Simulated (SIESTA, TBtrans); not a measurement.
# Transport through 17 atomic layers of GaAs(001), As-terminated, between Pd(100) leads (relaxed at zero bias, lead layers held)

A study of how the conductance of 17 atomic layers of GaAs(001), As-terminated, between Pd(100) leads (relaxed at zero bias, lead layers held) changes with the level of theory. The current runs along the third cell vector; the first and last atoms are layers of the leads.

Program: SIESTA 5.4.2 and TBtrans 5.4.2. Level of theory: PBE, numerical atomic orbitals (DZP), PseudoDojo norm-conserving files converted to PSML; other levels are named step by step, in the first sound run; inputs show where later runs differ. Results are calculated unless marked as measured.

In doubt: a PseudoDojo file used here is known to give poor structures and forces, which bears on pressures, cells, forces and phonons.

## (1) Set-up

The cell holds 43 atoms: 26 Pd, 9 As and 8 Ga. Its edges and angles: a = 3.940 Å, b = 3.940 Å, c = 50.856 Å, α = 90.0°, β = 90.0°, γ = 90.0°. Regions: left electrode layer, 8 atoms (8 Pd); scattering region, 27 atoms (10 Pd, 9 As and 8 Ga); right electrode layer, 8 atoms (8 Pd). The structure's axis is c.

## (2) Relaxation with the leads held

Contact distances set the coupling to the leads, so they are relaxed before any transport step; the lead layers are held so that they stay copies of the electrode cell.

File RELAX.fdf:

```
SystemLabel RELAX
NumberOfAtoms 43
NumberOfSpecies 3
%block ChemicalSpeciesLabel
  1 46 Pd
  2 33 As
  3 31 Ga
%endblock ChemicalSpeciesLabel
LatticeConstant 1.0 Ang
%block LatticeVectors
  3.940000 0.000000 0.000000
  0.000000 3.940000 0.000000
  0.000000 0.000000 50.855540
%endblock LatticeVectors
AtomicCoordinatesFormat Ang
%block AtomicCoordinatesAndAtomicSpecies
  0.000000 0.000000 0.985000 1
  1.970000 1.970000 0.985000 1
  1.970000 0.000000 2.955000 1
  0.000000 1.970000 2.955000 1
  0.000000 0.000000 4.925000 1
  1.970000 1.970000 4.925000 1
  1.970000 0.000000 6.895000 1
  0.000000 1.970000 6.895000 1
  0.000000 0.000000 8.865000 1
  1.970000 1.970000 8.865000 1
  1.970000 0.000000 10.835000 1
  0.000000 1.970000 10.835000 1
  0.000000 0.000000 12.622372 2
  1.970000 0.000000 14.099922 3
  1.970000 1.970000 15.577472 2
  0.000000 1.970000 17.055021 3
  0.000000 0.000000 18.532571 2
  1.970000 0.000000 20.010121 3
  1.970000 1.970000 21.487670 2
  0.000000 1.970000 22.965220 3
  0.000000 0.000000 24.442770 2
  1.970000 0.000000 25.920319 3
  1.970000 1.970000 27.397869 2
  0.000000 1.970000 28.875419 3
  0.000000 0.000000 30.352968 2
  1.970000 0.000000 31.830518 3
  1.970000 1.970000 33.308068 2
  0.000000 1.970000 34.785618 3
  0.000000 0.000000 36.263167 2
  1.970000 0.000000 38.050540 1
  0.000000 1.970000 38.050540 1
  0.000000 0.000000 40.020540 1
  1.970000 1.970000 40.020540 1
  1.970000 0.000000 41.990540 1
  0.000000 1.970000 41.990540 1
  0.000000 0.000000 43.960540 1
  1.970000 1.970000 43.960540 1
  1.970000 0.000000 45.930540 1
  0.000000 1.970000 45.930540 1
  0.000000 0.000000 47.900540 1
  1.970000 1.970000 47.900540 1
  1.970000 0.000000 49.870540 1
  0.000000 1.970000 49.870540 1
%endblock AtomicCoordinatesAndAtomicSpecies
XC.Functional GGA
XC.Authors PBE
PAO.BasisSize DZP
PAO.EnergyShift 0.01 Ry
PAO.SplitNorm 0.15
Mesh.Cutoff 200 Ry
ElectronicTemperature 1200 K
Spin non-polarized
MaxSCFIterations 100
SCF.MustConverge false
SCF.DM.Tolerance 0.001
SCF.H.Tolerance 0.01 eV
SCF.Mixer.Method Pulay
SCF.Mixer.Weight 0.1
SCF.Mixer.History 8
WriteMullikenPop 1
%block kgrid.MonkhorstPack
  4 0 0 0.0
  0 4 0 0.0
  0 0 1 0.0
%endblock kgrid.MonkhorstPack
Diag.ParallelOverK true
MD.TypeOfRun Broyden
MD.Steps 14
MD.MaxForceTol 0.1 eV/Ang
MD.MaxDispl 0.15 Ang
Geometry.Must.Converge false
WriteForces true
WriteMDXmol true
%block Geometry.Constraints
  atom [1 -- 8]
  atom [36 -- 43]
%endblock Geometry.Constraints
```

Run with:

```
> OMP_NUM_THREADS=1 mpirun -n 4 siesta RELAX.fdf > relax.out
```

Output:

```text
[set-up: chosen lines alone; mixer, timer, moment and ruler lines and repeats of a warning are left out throughout]
                           *  WELCOME TO SIESTA  *
reinit: Reading from file RELAX.fdf
reinit: System Label: RELAX
Semicore shell(s) with  8 electrons included in the valence for Pd
Semicore shell(s) with 10 electrons included in the valence for As
Semicore shell(s) with 10 electrons included in the valence for Ga
%block PAO.Basis                 # Define Basis set
# WARNING: This information might be incomplete!
Pd                    5                    # Species label, number of l-shells
 n=4   0   1                         # n, l, Nzeta
   2.568
   1.000
 n=5   0   2                         # n, l, Nzeta
   7.504      5.540
   1.000      1.000
 n=4   1   1                         # n, l, Nzeta
   2.914
   1.000
 n=5   1   1                         # n, l, Nzeta
   7.504
   1.000
 n=4   2   2                         # n, l, Nzeta
   4.908      3.224
   1.000      1.000
As                    4                    # Species label, number of l-shells
 n=4   0   2                         # n, l, Nzeta
   4.878      3.442
   1.000      1.000
 n=4   1   2                         # n, l, Nzeta
   6.330      4.543
   1.000      1.000
 n=3   2   1                         # n, l, Nzeta
   2.547
   1.000
 n=4   2   1                         # n, l, Nzeta
   6.330
   1.000
Ga                    4                    # Species label, number of l-shells
 n=4   0   2                         # n, l, Nzeta
   5.761      4.135
   1.000      1.000
 n=4   1   2                         # n, l, Nzeta
   7.969      5.866
   1.000      1.000
 n=3   2   1                         # n, l, Nzeta
   3.094
   1.000
 n=4   2   1                         # n, l, Nzeta
   7.969
   1.000
%endblock PAO.Basis
siesta: System type = bulk
initatomlists: Number of atoms, orbitals, and projectors:     43   800   774
redata: Spin configuration                          = none
redata: Mesh Cutoff                                 =   200.0000 Ry
redata: Max. number of SCF Iter                     =      100
Total number of electrons:   707.000000
siesta: k-grid: Number of k-points = 11
  [ 1 -- 8 ]
  [ 36 -- 43 ]
                        Begin Broyden opt. move =      0
Attempting to read DM from file... Failed...
InitMesh: MESH = 36 x 36 x 450 = 583200
InitMesh: Mesh cutoff (required, used) =   200.000   216.397 Ry
[...]
iscf     Eharris(eV)        E_KS(eV)     FreeEng(eV)     dDmax    Ef(eV) dHmax(eV)
   scf:    1  -137273.646501  -138085.760446  -138087.319672  1.022959 -4.707258145.114003
   scf:    2  1945845.720254   546715.507589   546714.481510 24.084443  2.307781**********
   scf:    3  -117024.100541  -137898.559898  -137899.855602 24.084244 -4.237051170.908420
   scf:    4  -138305.315515  -138374.236831  -138375.948308  0.202305 -4.551140 65.416805
   scf:    5  -138276.760214  -138360.022637  -138361.659237  0.110775 -4.590241 64.945048
   scf:    6  -138319.233961  -138361.448477  -138363.084779  0.061399 -4.591455 74.484940
   scf:    7  -138398.649324  -138397.268529  -138398.909647  0.029654 -4.592281 51.251192
   scf:    8  -138445.759230  -138426.341865  -138428.004544  0.047370 -4.587539 29.629398
   scf:    9  -138428.983768  -138430.408208  -138432.066622  0.027441 -4.588856 26.759573
   scf:   10  -138425.766946  -138429.781600  -138431.432850  0.019729 -4.596279 25.766554
   scf:   11  -138444.279115  -138440.040511  -138441.680478  0.044891 -4.616333  8.581841
   scf:   12  -138440.634659  -138440.491506  -138442.124131  0.016974 -4.625006  5.665029
[... 109 or more further cycles, with the geometry moves between them ...]
   scf:    9  -138441.434633  -138441.432622  -138442.987569  0.002225 -4.545346  0.729208
   scf:   10  -138441.437352  -138441.436310  -138442.991362  0.000504 -4.545622  0.385691
   scf:   11  -138441.425529  -138441.435252  -138442.990349  0.002263 -4.552255  0.408524
   scf:   12  -138441.439013  -138441.439542  -138442.994558  0.001212 -4.551719  0.106370
   scf:   13  -138441.439714  -138441.439736  -138442.994741  0.000207 -4.551829  0.040854
   scf:   14  -138441.438981  -138441.439498  -138442.994605  0.000205 -4.551788  0.072221
   scf:   15  -138441.439704  -138441.439764  -138442.994768  0.000192 -4.551867  0.048874
   scf:   16  -138441.439836  -138441.439813  -138442.994788  0.000099 -4.551908  0.035354
   scf:   17  -138441.439792  -138441.439815  -138442.994806  0.000083 -4.551899  0.021721
   scf:   18  -138441.439761  -138441.439800  -138442.994803  0.000050 -4.551889  0.023448
   scf:   19  -138441.439834  -138441.439820  -138442.994812  0.000042 -4.551906  0.010002
   scf:   20  -138441.439810  -138441.439816  -138442.994813  0.000053 -4.551918  0.009493
SCF Convergence by DM+H criterion
max |DM_out - DM_in|         :     0.0000527178
max |H_out - H_in|      (eV) :     0.0094929357
SCF cycle converged after 20 iterations
[...]
siesta: E_KS(eV) =          -138441.4398
[...]
Max    0.058825    constrained
[...]
outcoor: Relaxed atomic coordinates (Ang):
[...]
siesta: Final energy (eV):
siesta:  Band Struct. =  -20825.518869
siesta:       Kinetic =   64476.957065
siesta:       Hartree =  343011.878583
siesta:         Edftu =       0.000000
siesta:       Eso     =       0.000000
siesta:    Ext. field =       0.000000
siesta:         Exch. =  -23961.005775
siesta:         Corr. =   -1385.344277
siesta:     Bulk bias =       0.000000
siesta:   Exch.-corr. =  -25346.350051
siesta:  Ion-electron = -752078.642416
siesta:       Ion-ion =  231494.717004
siesta:       Ekinion =       0.000000
siesta: D3 dispersion =       0.000000
siesta:         Total = -138441.439816
siesta:         Fermi =      -4.551918
[...]
WARNING: BASIS_ENTHALPY and BASIS_HARRIS_ENTHALPY files are deprecated. They will be removed in future releases.
[...]
Job completed
Job completed
```

Elapsed: 22 min, on 4 MPI ranks of Arm Neoverse V1, shared host; peak memory 1.6 GiB.

The steps of the relaxation:

| step | energy less that of the first step (eV) |
| --- | --- |
| 1 | 0.0000 |
| 2 | -0.1753 |
| 3 | -0.4681 |
| 4 | -0.4478 |

The atoms that moved most (Å):

| atom | dx | dy | dz | length |
| --- | --- | --- | --- | --- |
| As13 | 0.000 | 0.000 | -0.143 | 0.143 |
| As29 | 0.000 | 0.000 | 0.142 | 0.142 |
| Pd12 | 0.000 | 0.000 | 0.103 | 0.103 |
| Pd30 | 0.000 | 0.000 | -0.103 | 0.103 |
| Pd9 | 0.000 | 0.000 | 0.029 | 0.029 |
| Pd32 | 0.000 | 0.000 | -0.029 | 0.029 |
| Pd11 | 0.000 | 0.000 | -0.021 | 0.021 |
| Pd31 | 0.000 | 0.000 | 0.020 | 0.020 |

Numbers from this step:

- free energy: -138442.9948 eV
- Fermi energy: -4.552 eV
- orbitals: 800
- largest force component on a free atom: 0.05883 eV/Å
- geometry steps: 5

The path lists 4 of the run's 5 geometries; the energy of the last one is missing from the table. From the first geometry to the last the energy changes by -0.479 eV.

## (3) The electrode

This step: PBE, numerical atomic orbitals (DZP), PseudoDojo norm-conserving files converted to PSML; periodic bulk run (SIESTA 5.4.2).

System of this step: principal layer of the lead. The cell holds 8 atoms: 8 Pd. Its edges and angles: a = 3.940 Å, b = 3.940 Å, c = 7.880 Å, α = 90.0°, β = 90.0°, γ = 90.0°. The structure's axis is c.

First the electrode alone: a periodic run of one principal layer, saved for the self-energies. Its Fermi level is the reference for all that follows.

File ELEC.fdf:

```
SystemLabel ELEC
NumberOfAtoms 8
NumberOfSpecies 3
%block ChemicalSpeciesLabel
  1 46 Pd
  2 33 As
  3 31 Ga
%endblock ChemicalSpeciesLabel
LatticeConstant 1.0 Ang
%block LatticeVectors
  3.940000 0.000000 0.000000
  0.000000 3.940000 0.000000
  0.000000 0.000000 7.880000
%endblock LatticeVectors
AtomicCoordinatesFormat Ang
%block AtomicCoordinatesAndAtomicSpecies
  0.000000 0.000000 0.985000 1
  1.970000 1.970000 0.985000 1
  1.970000 0.000000 2.955000 1
  0.000000 1.970000 2.955000 1
  0.000000 0.000000 4.925000 1
  1.970000 1.970000 4.925000 1
  1.970000 0.000000 6.895000 1
  0.000000 1.970000 6.895000 1
%endblock AtomicCoordinatesAndAtomicSpecies
XC.Functional GGA
XC.Authors PBE
PAO.BasisSize DZP
PAO.EnergyShift 0.01 Ry
PAO.SplitNorm 0.15
Mesh.Cutoff 300 Ry
ElectronicTemperature 300 K
Spin non-polarized
MaxSCFIterations 200
SCF.MustConverge true
SCF.DM.Tolerance 0.0001
SCF.H.Tolerance 0.001 eV
SCF.Mixer.Method Pulay
SCF.Mixer.Weight 0.05
SCF.Mixer.History 10
WriteMullikenPop 1
%block kgrid.MonkhorstPack
  8 0 0 0.0
  0 8 0 0.0
  0 0 12 0.0
%endblock kgrid.MonkhorstPack
Diag.ParallelOverK true
TS.HS.Save true
TS.DE.Save true
```

Run with:

```
> OMP_NUM_THREADS=1 mpirun -n 4 siesta ELEC.fdf > periodic.lead.out
```

Output:

```text
[set-up: chosen lines alone; mixer, timer, moment and ruler lines and repeats of a warning are left out throughout]
                           *  WELCOME TO SIESTA  *
reinit: Reading from file ELEC.fdf
reinit: System Label: ELEC
Semicore shell(s) with  8 electrons included in the valence for Pd
Semicore shell(s) with 10 electrons included in the valence for As
Semicore shell(s) with 10 electrons included in the valence for Ga
%block PAO.Basis                 # Define Basis set
# WARNING: This information might be incomplete!
Pd                    5                    # Species label, number of l-shells
 n=4   0   1                         # n, l, Nzeta
   2.568
   1.000
 n=5   0   2                         # n, l, Nzeta
   7.504      5.540
   1.000      1.000
 n=4   1   1                         # n, l, Nzeta
   2.914
   1.000
 n=5   1   1                         # n, l, Nzeta
   7.504
   1.000
 n=4   2   2                         # n, l, Nzeta
   4.908      3.224
   1.000      1.000
As                    4                    # Species label, number of l-shells
 n=4   0   2                         # n, l, Nzeta
   4.878      3.442
   1.000      1.000
 n=4   1   2                         # n, l, Nzeta
   6.330      4.543
   1.000      1.000
 n=3   2   1                         # n, l, Nzeta
   2.547
   1.000
 n=4   2   1                         # n, l, Nzeta
   6.330
   1.000
Ga                    4                    # Species label, number of l-shells
 n=4   0   2                         # n, l, Nzeta
   5.761      4.135
   1.000      1.000
 n=4   1   2                         # n, l, Nzeta
   7.969      5.866
   1.000      1.000
 n=3   2   1                         # n, l, Nzeta
   3.094
   1.000
 n=4   2   1                         # n, l, Nzeta
   7.969
   1.000
%endblock PAO.Basis
siesta: System type = bulk
initatomlists: Number of atoms, orbitals, and projectors:      8   152   144
redata: Spin configuration                          = none
redata: Mesh Cutoff                                 =   300.0000 Ry
redata: Max. number of SCF Iter                     =      200
Total number of electrons:   144.000000
siesta: k-grid: Number of k-points = 424
Attempting to read DM from file... Failed...
InitMesh: MESH = 48 x 48 x 90 = 207360
InitMesh: Mesh cutoff (required, used) =   300.000   360.524 Ry
[...]
iscf     Eharris(eV)        E_KS(eV)     FreeEng(eV)     dDmax    Ef(eV) dHmax(eV)
   scf:    1   -29450.066745   -29485.292289   -29485.331885  0.466571 -4.824968  2.659064
   scf:    2   -29486.029108   -29485.668582   -29485.708199  0.018758 -4.911695  2.321378
   scf:    3   -29487.309479   -29486.851105   -29486.894308  0.125806 -5.512921  0.027051
   scf:    4   -29486.844147   -29486.848242   -29486.892102  0.005801 -5.543916  0.088212
   scf:    5   -29486.850481   -29486.850116   -29486.894755  0.006351 -5.534620  0.002425
   scf:    6   -29486.848281   -29486.849373   -29486.894194  0.002843 -5.549142  0.050518
   scf:    7   -29486.850560   -29486.850156   -29486.894755  0.002949 -5.534422  0.003205
   scf:    8   -29486.850127   -29486.850142   -29486.894756  0.000171 -5.535401  0.000379
mix: Pulay -- inversion failed, > SVD [rank/size] 4 / 7
   scf:    9   -29486.850152   -29486.850147   -29486.894757  0.000037 -5.535517  0.000171
SCF Convergence by DM+H criterion
max |DM_out - DM_in|         :     0.0000367673
max |H_out - H_in|      (eV) :     0.0001705823
SCF cycle converged after 9 iterations
[...]
siesta: E_KS(eV) =           -29486.8501
[...]
Max    0.006461    constrained
[...]
siesta: Final energy (eV):
siesta:  Band Struct. =   -4726.571936
siesta:       Kinetic =    9874.526635
siesta:       Hartree =    5747.681278
siesta:         Edftu =       0.000000
siesta:       Eso     =       0.000000
siesta:    Ext. field =       0.000000
siesta:         Exch. =   -4340.853594
siesta:         Corr. =    -261.008606
siesta:     Bulk bias =       0.000000
siesta:   Exch.-corr. =   -4601.862201
siesta:  Ion-electron =  -22291.705460
siesta:       Ion-ion =  -18215.490399
siesta:       Ekinion =       0.000000
siesta: D3 dispersion =       0.000000
siesta:         Total =  -29486.850147
siesta:         Fermi =      -5.535517
[...]
WARNING: BASIS_ENTHALPY and BASIS_HARRIS_ENTHALPY files are deprecated. They will be removed in future releases.
[...]
Mulliken Atomic Populations:
Atom #   charge [q] valence [e]  Species
     1     0.000000   18.000000  Pd
     2     0.000000   18.000000  Pd
     3     0.000000   18.000000  Pd
     4     0.000000   18.000000  Pd
     5    -0.000000   18.000000  Pd
     6    -0.000000   18.000000  Pd
     7    -0.000000   18.000000  Pd
     8    -0.000000   18.000000  Pd
--------------------
 Total    -0.000000
[...]
Job completed
Job completed
```

It took 33 s on 4 MPI ranks; peak memory 0.89 GiB.

This step gave:

```yaml
free_energy: -29486.8948 eV
fermi_energy: -5.536 eV
orbitals: 152
largest_coupling_past_the_next_principal_layer: 0 eV
```

SIESTA lists orbital radii in bohr. The longest on the lead's atoms, 7.50 bohr, is 3.97 Å, so two such orbitals overlap up to 7.94 Å; the nearest atoms of layers two apart are 10.05 Å apart. The projectors of the pseudopotentials let the Hamiltonian reach a little farther than the overlap.

The open system couples each principal layer to its neighbours alone. The stored Hamiltonian has no element past the next layer.

(Continued in part 2 of 3.)

[Logs are printed without paths, hosts, clocks, repeated set-up lines and the standing remarks that a program may print on its own settings, such as how far it seeks lower states.]

[Hosts, paths, dates, database ids (printed as entryN), source tags and the programs' standing remarks are cut or masked in the printed files.]

[The hand estimate by Mott's formula is printed only where it lies within 25 % of the full integral.]
